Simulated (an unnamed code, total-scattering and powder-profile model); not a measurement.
# One structure, several PDFs: ZnGaGePb2

Space group I4mm (no. 107), a = 5.0699 Å, c = 10.5013 Å.

| site | atom | x | y | z |
| --- | --- | --- | --- | --- |
| 4b | Pb | 0 | 1/2 | 0.3507 |
| 2a | Ge | 1/2 | 1/2 | 0.4871 |
| 2a | Ga | 0 | 0 | 0.2181 |
| 2a | Zn | 1/2 | 1/2 | 0.1150 |

The structure is made up (other elements in a known structure type) and was relaxed with DFT (r2SCAN) in that symmetry; it need not be stable.

Simulated PDF in the usual small-box form: Gaussian pair peaks weighted by bi bj/⟨b⟩² (atomic numbers for X-rays), the baseline −4πρ₀r, resolution damping and a Fourier cut at Qmax. Base settings: neutron weights, Uiso Pb 0.0028, Ge 0.0034, Ga 0.0038, Zn 0.0041 Å², Qmax 30 Å⁻¹, Qdamp 0.02 Å⁻¹, Qbroad 0.017 Å⁻¹, δ₂ 1 Å², r up to 8.0 Å.

Maxima of clear prominence from the shortest distance on (24 at most), r in Å (G in Å⁻²): 2.41 (-0.3), 2.90 (5.2), 3.58 (3.7), 4.59 (3.2), 5.07 (1.8), 5.84 (3.4), 6.34 (6.5), 6.84 (2.1), 7.19 (2.5), 7.71 (-1.2).

Change: Qmax removed.

Maxima: 2.41 (-0.4), 2.90 (5.3), 3.58 (3.8), 4.59 (3.3), 5.07 (1.8), 5.84 (3.6), 6.35 (6.6), 6.84 (2.1), 7.18 (2.5), 7.71 (-1.1). Against the base, the maximum nearest 2.41 Å goes from -0.3 to -0.4 Å⁻² (shells may merge or split there), the r.m.s. of G beyond 5.6 Å goes from 2.25 to 2.24, the largest change of G is +0.1 Å⁻², at 6.0 Å and the ripple well below the shortest distance goes from 0.04 to 0.00. Qmax sets the resolution: a lower cut widens all peaks alike and adds ripples of period 2π/Qmax.

Change: the radiation to x-rays.

Maxima: 2.90 (4.3), 3.58 (6.6), 4.59 (1.8), 5.08 (2.8), 5.84 (2.5), 6.34 (7.8), 6.84 (1.4), 7.24 (4.3). Against the base, the maximum at 2.41 Å is no longer clear, the r.m.s. of G beyond 5.6 Å goes from 2.25 to 2.70 and the largest change of G is +2.8 Å⁻², at 3.6 Å. Distances stay, weights change with bi bj.

Change: Qdamp to 0.005.

Maxima: 2.41 (-0.3), 2.90 (5.2), 3.58 (3.7), 4.59 (3.2), 5.07 (1.8), 5.84 (3.5), 6.34 (6.6), 6.84 (2.1), 7.19 (2.5), 7.71 (-1.2). Against the base, the maximum nearest 2.41 Å goes from -0.3 to -0.3 Å⁻² (shells may merge or split there), the r.m.s. of G beyond 5.6 Å goes from 2.25 to 2.27 and the largest change of G is +0.0 Å⁻², at 6.3 Å. Qdamp scales G by exp(−(Qdamp r)²/2), so it lowers the near peaks least.

Change: δ₂ to 3.

Maxima: 2.41 (-0.2), 2.90 (6.1), 3.58 (4.0), 4.59 (3.5), 5.07 (1.9), 5.84 (3.6), 6.34 (6.7), 6.84 (2.2), 7.18 (2.5), 7.71 (-1.2). Against the base, the maximum nearest 2.41 Å goes from -0.3 to -0.2 Å⁻² (shells may merge or split there), the r.m.s. of G beyond 5.6 Å goes from 2.25 to 2.30 and the largest change of G is +0.9 Å⁻², at 2.9 Å. δ₂ narrows mostly the nearest peaks, as correlated motion does.

**Question.** One more setting was changed from the base, and the maxima became 2.30 (-0.4), 2.92 (3.0), 3.63 (3.4), 4.58 (1.7), 5.15 (1.2), 5.77 (2.1), 6.34 (4.2), 6.99 (1.3). Which, and how?

Against the base, the maximum nearest 2.41 Å goes from -0.3 to -0.4 Å⁻² (shells may merge or split there), the r.m.s. of G beyond 5.6 Å goes from 2.25 to 1.77, the largest change of G is +2.7 Å⁻², at 7.0 Å and the ripple well below the shortest distance goes from 0.04 to 0.09. The change: Qmax to 12. Qmax sets the resolution: a lower cut widens all peaks alike and adds ripples of period 2π/Qmax.

Measured cost of a run of the study that this comes from (unnamed code, cell relaxation, r2SCAN, ZnGaGePb2, 5 atoms, k-mesh 8×8×8, cutoff 500 eV): 2.7 min on 4 threads of Arm Neoverse V1, shared host.

[A formula made up here can match a known compound.]
